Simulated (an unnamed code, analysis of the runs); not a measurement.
# A defect in a wire: (2,2) C nanotube, N in place of one C, part 4 of 5

Aim: how much does this defect scatter, and at which energies?

unnamed code; DFT PBE, plane waves, PAW; relaxation of a wire's period (the session's first sound run).

So far. Step 3 (The wire at its relaxed period): At the computed energy nearest the Fermi level there are 2 channels a spin. Step 4 (Relaxation of the scattering region): The largest force component on a free atom ends at 0.033 eV/Å, under the limit of 0.07. N ends nearest to C at 1.47 Å, C at 1.50 Å and C at 1.50 Å.

## (5) The open system

This step: DFT PBE, plane waves, PAW; transmission of a junction in a wire (unnamed code).

The cell is now read as a scatterer between two semi-infinite leads, named by two sites one period apart. The scattering states in its self-consistent potential are matched to the leads' states at each energy. One point across is taken, as for a wire in vacuum.

Contents of input.yaml:

```yaml
crystal:
  lattice:
    - [9.512, 0.0, 0.0]
    - [0.0, 9.512, 0.0]
    - [0.0, 0.0, 23.2406333292]
  atoms:
    - { symbol: C, position: [0.622146589, 0.583644674, 0.0] }
    - { symbol: C, position: [0.634852157, 0.438581394, 0.0] }
    - { symbol: C, position: [0.416355326, 0.622146589, 0.055555556] }
    - { symbol: C, position: [0.561418606, 0.634852157, 0.055555556] }
    - { symbol: C, position: [0.438581394, 0.365147843, 0.055555556] }
    - { symbol: C, position: [0.583644674, 0.377853411, 0.055555556] }
    - { symbol: C, position: [0.365147843, 0.561418606, 0.0] }
    - { symbol: C, position: [0.377853411, 0.416355326, 0.0] }
    - { symbol: C, position: [0.622146589, 0.583644674, 0.111111111] }
    - { symbol: C, position: [0.634852157, 0.438581394, 0.111111111] }
    - { symbol: C, position: [0.416355326, 0.622146589, 0.166666667] }
    - { symbol: C, position: [0.561418606, 0.634852157, 0.166666667] }
    - { symbol: C, position: [0.438581394, 0.365147843, 0.166666667] }
    - { symbol: C, position: [0.583644674, 0.377853411, 0.166666667] }
    - { symbol: C, position: [0.365147843, 0.561418606, 0.111111111] }
    - { symbol: C, position: [0.377853411, 0.416355326, 0.111111111] }
    - { symbol: C, position: [0.622146589, 0.583644674, 0.222222222] }
    - { symbol: C, position: [0.634852157, 0.438581394, 0.222222222] }
    - { symbol: C, position: [0.416355326, 0.622146589, 0.277777778] }
    - { symbol: C, position: [0.561418606, 0.634852157, 0.277777778] }
    - { symbol: C, position: [0.438581394, 0.365147843, 0.277777778] }
    - { symbol: C, position: [0.583644674, 0.377853411, 0.277777778] }
    - { symbol: C, position: [0.365147843, 0.561418606, 0.222222222] }
    - { symbol: C, position: [0.377853411, 0.416355326, 0.222222222] }
    - { symbol: C, position: [0.6217288603, 0.584744526, 0.3340294606] }
    - { symbol: C, position: [0.6340573803, 0.4394021098, 0.3338920307] }
    - { symbol: C, position: [0.4155881268, 0.6188419884, 0.3899031007] }
    - { symbol: C, position: [0.5606861433, 0.6367222838, 0.3903111042] }
    - { symbol: C, position: [0.4380707134, 0.361405104, 0.3894473598] }
    - { symbol: C, position: [0.5842613833, 0.3781913543, 0.3895513246] }
    - { symbol: C, position: [0.3654544595, 0.5603983032, 0.3336886258] }
    - { symbol: C, position: [0.3781522516, 0.4153602086, 0.3334484096] }
    - { symbol: C, position: [0.6168213919, 0.5822793565, 0.4463033062] }
    - { symbol: C, position: [0.6333427361, 0.4381636154, 0.4456894019] }
    - { symbol: C, position: [0.4134861267, 0.6140036536, 0.500202628] }
    - { symbol: "N", position: [0.5636697622, 0.6497819639, 0.5002487459] }
    - { symbol: C, position: [0.4363950445, 0.3522941702, 0.5001731583] }
    - { symbol: C, position: [0.5821868053, 0.3760900334, 0.5001910672] }
    - { symbol: C, position: [0.3645864415, 0.5567191359, 0.4455127025] }
    - { symbol: C, position: [0.3785457285, 0.4094207726, 0.4449822722] }
    - { symbol: C, position: [0.6172281113, 0.5819420479, 0.5541498156] }
    - { symbol: C, position: [0.6335706015, 0.4377687526, 0.5547006166] }
    - { symbol: C, position: [0.4162492046, 0.6193489426, 0.610482545] }
    - { symbol: C, position: [0.5615068765, 0.6361512574, 0.6101983412] }
    - { symbol: C, position: [0.4379581823, 0.3619282314, 0.6108520649] }
    - { symbol: C, position: [0.5843370783, 0.3779260005, 0.6108699243] }
    - { symbol: C, position: [0.3647977256, 0.5571932496, 0.5548997885] }
    - { symbol: C, position: [0.378619619, 0.409829434, 0.555369563] }
    - { symbol: C, position: [0.622146589, 0.583644674, 0.666666667] }
    - { symbol: C, position: [0.634852157, 0.438581394, 0.666666667] }
    - { symbol: C, position: [0.416355326, 0.622146589, 0.722222222] }
    - { symbol: C, position: [0.561418606, 0.634852157, 0.722222222] }
    - { symbol: C, position: [0.438581394, 0.365147843, 0.722222222] }
    - { symbol: C, position: [0.583644674, 0.377853411, 0.722222222] }
    - { symbol: C, position: [0.365147843, 0.561418606, 0.666666667] }
    - { symbol: C, position: [0.377853411, 0.416355326, 0.666666667] }
    - { symbol: C, position: [0.622146589, 0.583644674, 0.777777778] }
    - { symbol: C, position: [0.634852157, 0.438581394, 0.777777778] }
    - { symbol: C, position: [0.416355326, 0.622146589, 0.833333333] }
    - { symbol: C, position: [0.561418606, 0.634852157, 0.833333333] }
    - { symbol: C, position: [0.438581394, 0.365147843, 0.833333333] }
    - { symbol: C, position: [0.583644674, 0.377853411, 0.833333333] }
    - { symbol: C, position: [0.365147843, 0.561418606, 0.777777778] }
    - { symbol: C, position: [0.377853411, 0.416355326, 0.777777778] }
    - { symbol: C, position: [0.622146589, 0.583644674, 0.888888889] }
    - { symbol: C, position: [0.634852157, 0.438581394, 0.888888889] }
    - { symbol: C, position: [0.416355326, 0.622146589, 0.944444444] }
    - { symbol: C, position: [0.561418606, 0.634852157, 0.944444444] }
    - { symbol: C, position: [0.438581394, 0.365147843, 0.944444444] }
    - { symbol: C, position: [0.583644674, 0.377853411, 0.944444444] }
    - { symbol: C, position: [0.365147843, 0.561418606, 0.888888889] }
    - { symbol: C, position: [0.377853411, 0.416355326, 0.888888889] }
kpoints:
  mp_grid: { grid: [1, 1, 4] }
scf:
  occupations: { method: fermi_dirac, width: 0.05 }
hamiltonian:
  xc: pbe
output:
  transmission:
    e_range: [-1.5, 1.5]
    de: 0.05
    kmesh: [1, 1]
    reduced_basis: true
    leads: [[64, 0]]
  dos: { projected: true, e_range: [-4, 3] }
  write_potential: true
  write_density: true
  volumetric_format: npy
  elf: true
basis:
  ecutwfc: "340 eV"
```

On the command line:

```console
$ dft run input.yaml --threads 8 --pin off --max-ram 16384MiB --backend cpu --events-out ev --progress --plain --runs-dir out
```

Numbers of over 12 decimals in the logs are rounded to 6 here.

The program printed:

```text
[...]
Crystal: 72 atoms, lattice volume = 2102.769 Å³
Basis set: ecut = 340 eV, 29909 PW (Γ)
Bands: 217, of which v1, the nominal top of the filled ones, is band 145 counted from 1 (144 counted from 0)
Symmetry: 1 space group operations
[...]
k-points: 3 of 4 (time reversal used)
[...]
SCF iter   1: F=—  HF=-18121.054180 eV  |F-HF|=—  |Δ(HF+E_count)|=         —  Δρ=9.04e-3  dr2=1.32e0  ethr=1.77e-3  ⟨swp⟩=7.0  Hψ=3315  notcnv=0  defer=135
[...]
SCF iter  11: F=-18120.948956 eV  HF=-18120.948956 eV  |F-HF|=2.94e-8  |Δ(HF+E_count)|=   6.18e-8  Δρ=1.11e-6  dr2=5.44e-8  ethr=3.46e-11  ⟨swp⟩=31.3  Hψ=5522  notcnv=0
SCF 1 converged in 11 iterations: F = -18120.948956 eV  dr2 = 5.44e-8
[...]
transmission: 4 of 39 steps passed
transmission: 13 of 39 steps passed
[...]
transmission: 39 of 39 steps passed
WARN: The output density's exchange-correlation potential varies sharply where the density is thin. Do not read a vacuum level from v_tot or v_xc, or from such a field of the output density. On a cell that repeats whose density bears no net charge and no dipole along the vacuum's axis use v_es (v_loc + v_h of the components); under efield.dipole_correction with no amplitude use v_es + v_field, which holds any externa [...]
SCF converged after 11 iterations
Free energy (F): -18120.948956 eV
[...]
Internal energy: -18120.734442 eV  (E = F + TS)
E sigma→0 (E₀):  -18120.841699 eV
Entropy (-TS):   -0.214514 eV (-2.979 meV/atom)
Fermi energy:    -0.976397 eV
[...]
--- Band table (eV) ---
  k-point 0: bands = [... 141 lower, -1.2515, -1.1186, -1.0113, -0.9754, -0.8105, -0.7815, -0.7665, -0.4638, ... 68 higher]
  k-point 1: bands = [... 141 lower, -1.1959, -1.0859, -1.0476, -0.9868, -0.9286, -0.6954, -0.5840, -0.4524, ... 68 higher]
  k-point 2: bands = [... 141 lower, -1.1638, -1.1250, -1.0135, -1.0096, -0.9787, -0.6097, -0.3947, -0.3693, ... 68 higher]
--- Transmission ---
  basis      : 641 plane waves across, 39 finite elements along
  points     : 1, standing for a mesh of 1 x 1
[...]
crystal 0  : C8, at the sites [64, 0], period 2.5823 Å, over 15.49 Å; its Hamiltonian steps by up to 17.0 meV
[...]
channels       : 2.000000e0 a spin
[...]
junction   : crystal 0 to crystal 0, 0.12 to 20.77 Å
    transmission   : 1.137336e0 a spin
[...]
```

It took 4 min on 8 threads of Intel Xeon at 2.70GHz, shared host; peak memory 5.5 GiB; 26 min of CPU time.

This step gave:

```yaml
energy_at_zero_smearing: -18120.8417 eV
transmission_at_the_energy_nearest_the_fermi_level_one_spin: 1.137
step_of_the_lead_s_hamiltonian: 17 meV
```

Transmission, one spin against energy, zero at the Fermi level:

energy (eV), transmission, one spin and a bar:
```
    -1.50       0.99 ############
    -1.40       0.99 ###########
    -1.30       0.98 ###########
    -1.20       0.97 ###########
    -1.10       0.95 ###########
    -1.00       0.91 ###########
    -0.90       0.84 ##########
    -0.80       0.70 ########
    -0.65       0.16 #
    -0.55       0.06 
    -0.45       0.50 #####
    -0.35       0.82 #########
    -0.25       1.04 ############
    -0.15       1.27 ###############
    -0.05       1.82 ######################
     0.00       1.14 #############
     0.05       1.30 ###############
     0.15       1.37 ################
     0.20       1.38 ################
     0.25       1.38 ################
     0.35       1.34 ################
     0.45       1.12 #############
     0.55       1.92 #######################
     0.65       1.79 #####################
     0.80       1.78 #####################
     0.90       1.86 ######################
     1.00       1.96 ########################
     1.10       2.04 #########################
     1.20       2.06 #########################
     1.30       1.99 ########################
     1.40       1.98 ########################
     1.50       2.48 ##############################
```

Table of open channels of the lead, one spin by energy, zero at the Fermi level:

energy (eV), open channels of the lead, one spin and a bar from the least value:
```
    -1.50       1.00 
    -1.40       1.00 
    -1.30       1.00 
    -1.20       1.00 
    -1.10       1.00 
    -1.00       1.00 
    -0.90       1.00 
    -0.80       1.00 
    -0.65       1.00 
    -0.55       1.00 
    -0.45       1.00 
    -0.35       1.00 
    -0.25       2.00 ###############
    -0.15       2.00 ###############
    -0.05       2.00 ###############
     0.00       2.00 ###############
     0.05       2.00 ###############
     0.15       2.00 ###############
     0.25       2.00 ###############
     0.35       2.00 ###############
     0.45       2.00 ###############
     0.55       2.00 ###############
     0.65       2.00 ###############
     0.80       3.00 ##############################
     0.90       3.00 ##############################
     1.00       3.00 ##############################
     1.10       3.00 ##############################
     1.20       3.00 ##############################
     1.30       3.00 ##############################
     1.40       3.00 ##############################
     1.50       3.00 ##############################
```

Projected DOS an atom over height of the atomic layer and energy from the Fermi level.  broadened by a Gaussian of 0.15 eV, since few k-points sample the long cell.

Ten even steps from '0' (0.025 states/eV) to '9' (0.598 states/eV), each cell a mean:
```
333223345553332233
333344333333343233
334544222222344543
323322124642222332
232211214641111223
343333424442434334
545444442434454454
112222231312222221
000000021412000000
000000001210000000
000000000100000000
000000000000000000
111111101010101111
333434423132333333
333334333134343333
333223342134333233
444443453235334444
444543563235434544
344445553235554444
555577544234676555
889998647474789998
777665648594656677
```
Columns: height of the atomic layer (Å) from 0 to 21.9; rows upwards: energy from the Fermi level (eV) from -3.98 to 1.47.

ELF in the ca plane at fractional y = 0.635, with atoms of C and N within 0.2 Å of it. It is the smooth field of the valence electrons, not physical close to the nuclei.

Values, 13 rows by 16 columns, each cell a mean:
```
0.00 0.00 0.00 0.00 0.00 0.00 0.00 0.00 0.00 0.00 0.00 0.00 0.00 0.00 0.00 0.00
0.00 0.05 0.02 0.02 0.06 0.00 0.02 0.02 0.00 0.04 0.00 0.03 0.04 0.00 0.05 0.01
0.02 0.30 0.10 0.10 0.32 0.03 0.19 0.15 0.04 0.27 0.03 0.18 0.25 0.02 0.30 0.10
0.16 0.61 0.32 0.32 0.63 0.16 0.49 0.36 0.14 0.60 0.20 0.44 0.54 0.16 0.61 0.32
0.64 0.72 0.72 0.72 0.72 0.63 0.75 0.64 0.57 0.70 0.66 0.76 0.74 0.64 0.72 0.72
0.42 0.62 0.59 0.59 0.62 0.42 0.68 0.64 0.53 0.59 0.47 0.66 0.66 0.42 0.62 0.59
0.74 0.19 0.56 0.56 0.18 0.74 0.31 0.38 0.65 0.14 0.68 0.41 0.29 0.74 0.19 0.56
0.42 0.57 0.56 0.56 0.56 0.44 0.58 0.60 0.51 0.52 0.48 0.61 0.61 0.42 0.57 0.56
0.64 0.70 0.70 0.70 0.69 0.66 0.69 0.71 0.67 0.67 0.66 0.72 0.71 0.64 0.70 0.70
0.16 0.45 0.26 0.25 0.45 0.17 0.38 0.36 0.24 0.47 0.19 0.34 0.40 0.16 0.45 0.26
0.01 0.14 0.05 0.04 0.14 0.02 0.11 0.09 0.04 0.16 0.02 0.08 0.11 0.01 0.14 0.05
0.00 0.02 0.00 0.00 0.02 0.00 0.01 0.01 0.00 0.02 0.00 0.01 0.01 0.00 0.02 0.00
0.00 0.00 0.00 0.00 0.00 0.00 0.00 0.00 0.00 0.00 0.00 0.00 0.00 0.00 0.00 0.00
```
Columns run along c (16.0 Å, from fractional 0.16 to 0.84 of the cell), rows up along a (9.5 Å). Atoms in or near the plane, at fractional coordinates: C at (0.17, 0.42), C at (0.17, 0.56), C at (0.28, 0.42), C at (0.28, 0.56), C at (0.39, 0.42), C at (0.39, 0.56), C at (0.50, 0.41), N at (0.50, 0.56), C at (0.61, 0.42), C at (0.61, 0.56), C at (0.72, 0.42), C at (0.72, 0.56), C at (0.83, 0.42), C at (0.83, 0.56).

Electrostatic potential energy in the ca plane at fractional y = 0.635, with atoms of C and N within 0.2 Å of it. With pseudopotentials it is smooth inside the atoms' cores, unlike the true potential.

Ten even steps from '0' (-58 eV) to '9' (4 eV), each cell a mean:
```
99999999999999999999999999999999999999999999
99999999999999999999999999999999999999999999
99999999999999999999999999999999999999999999
99999999999999999999999999999999999999999999
99999999999999999999999999999999999999999999
99999999999999999999999999999999999999999999
99999999999999999999999999999999999999999999
99987799998778999887899987789999778999987899
77863577787347778744776774478777536877853687
10464561046456303654630265463026546401664651
00378850027886101777710167772006887300588740
33689874368998525888853588985348998633789873
43689974368998535899864689986358998634789874
00488860027887101788720178872016888300588840
11577762047777303777730377773027777411677751
77887887788778878888886788888778878877887887
99998999999999999999999999999999989999998999
99999999999999999999999999999999999999999999
99999999999999999999999999999999999999999999
99999999999999999999999999999999999999999999
99999999999999999999999999999999999999999999
99999999999999999999999999999999999999999999
99999999999999999999999999999999999999999999
99999999999999999999999999999999999999999999
```
Columns run along c (16.0 Å, from fractional 0.16 to 0.84 of the cell; values clipped at the 3rd and 97th percentile), rows up along a (9.5 Å). Atoms in or near the plane, at fractional coordinates: C at (0.17, 0.42), C at (0.17, 0.56), C at (0.28, 0.42), C at (0.28, 0.56), C at (0.39, 0.42), C at (0.39, 0.56), C at (0.50, 0.41), N at (0.50, 0.56), C at (0.61, 0.42), C at (0.61, 0.56), C at (0.72, 0.42), C at (0.72, 0.56), C at (0.83, 0.42), C at (0.83, 0.56).

Valence density in the ca plane at fractional y = 0.635, with atoms of C and N within 0.2 Å of it. It is the smooth field of the valence electrons, not physical close to the nuclei.

Ten even steps from '0' (0.0 e/Å³) to '9' (3.4 e/Å³), each cell a mean:
```
00000000000000000000000000000000000000000000
00000000000000000000000000000000000000000000
00000000000000000000000000000000000000000000
00000000000000000000000000000000000000000000
00000000000000000000000000000000000000000000
00000000000000000000000000000000000000000000
00000000000000000000000000000000000000000000
00011110001111000111100001110001111000111100
22233322223332222233222223322222333222233322
44433344443334444433468743344444333444433344
55421135542113454311379731124543112455321235
55210024531001454100146410013541001355200125
55210024531001353100134310013541001354200125
55311134542112454211244421124542112354311135
44322234432223444222244422224443222344322234
22111112211111221111122211111221111122111112
00000000000000000000000000000000000000000000
00000000000000000000000000000000000000000000
00000000000000000000000000000000000000000000
00000000000000000000000000000000000000000000
00000000000000000000000000000000000000000000
00000000000000000000000000000000000000000000
00000000000000000000000000000000000000000000
00000000000000000000000000000000000000000000
```
Columns run along c (16.0 Å, from fractional 0.16 to 0.84 of the cell), rows up along a (9.5 Å). Atoms in or near the plane, at fractional coordinates: C at (0.17, 0.42), C at (0.17, 0.56), C at (0.28, 0.42), C at (0.28, 0.56), C at (0.39, 0.42), C at (0.39, 0.56), C at (0.50, 0.41), N at (0.50, 0.56), C at (0.61, 0.42), C at (0.61, 0.56), C at (0.72, 0.42), C at (0.72, 0.56), C at (0.83, 0.42), C at (0.83, 0.56).

The transmission at the computed energy nearest the Fermi level is 1.14, with 2 channels a spin open in the lead. The lead's Hamiltonian steps by 17.0 meV, which the program lets pass, though it counts in the error estimate.

## (6) Landauer integrals

This step: Landauer integrals over the computed T(E), interpolated linearly between its energies (analysis of the runs above).

Conductance and thermopower are moments of T(E) over the thermal window; sliding the window along E stands for a gate that leaves T(E) rigid.

This step gave:

```
conductance at 300 K, interpolated from T(E) : 1.362 G₀
thermopower at 300 K                         : 12.34 μV/K
Lorenz number over L0                        : 1.046
```

T(E) held rigid; rough near sharp steps of T(E). Conductance at 300 K against shift of the leads' level:

| shift of the leads' level (eV) | conductance at 300 K (G₀) |
| --- | --- |
| -1.150 | 0.955 |
| -1.100 | 0.944 |
| -1.050 | 0.928 |
| -0.950 | 0.877 |
| -0.900 | 0.835 |
| -0.850 | 0.773 |
| -0.800 | 0.681 |
| -0.700 | 0.378 |
| -0.650 | 0.202 |
| -0.600 | 0.0988 |
| -0.550 | 0.134 |
| -0.450 | 0.482 |
| -0.400 | 0.660 |
| -0.350 | 0.811 |
| -0.300 | 0.940 |
| -0.200 | 1.15 |
| -0.150 | 1.29 |
| -0.100 | 1.46 |
| -0.050 | 1.52 |
| 0.050 | 1.31 |
| 0.100 | 1.34 |
| 0.150 | 1.37 |
| 0.200 | 1.38 |
| 0.300 | 1.36 |
| 0.350 | 1.32 |
| 0.400 | 1.26 |
| 0.450 | 1.20 |
| 0.550 | 1.65 |
| 0.600 | 1.80 |
| 0.650 | 1.79 |
| 0.700 | 1.76 |
| 0.800 | 1.79 |
| 0.850 | 1.82 |
| 0.900 | 1.87 |
| 0.950 | 1.91 |
| 1.050 | 2.00 |
| 1.100 | 2.03 |
| 1.150 | 2.05 |

(Part 4 of 5 ends here.)

[Logs are printed without paths, hosts, clocks, repeated set-up lines and the standing remarks that a program may print on its own settings, such as how far it seeks lower states.]

[Hosts, paths, dates, database ids (printed as entryN), source tags and the programs' standing remarks are cut or masked in the printed files.]
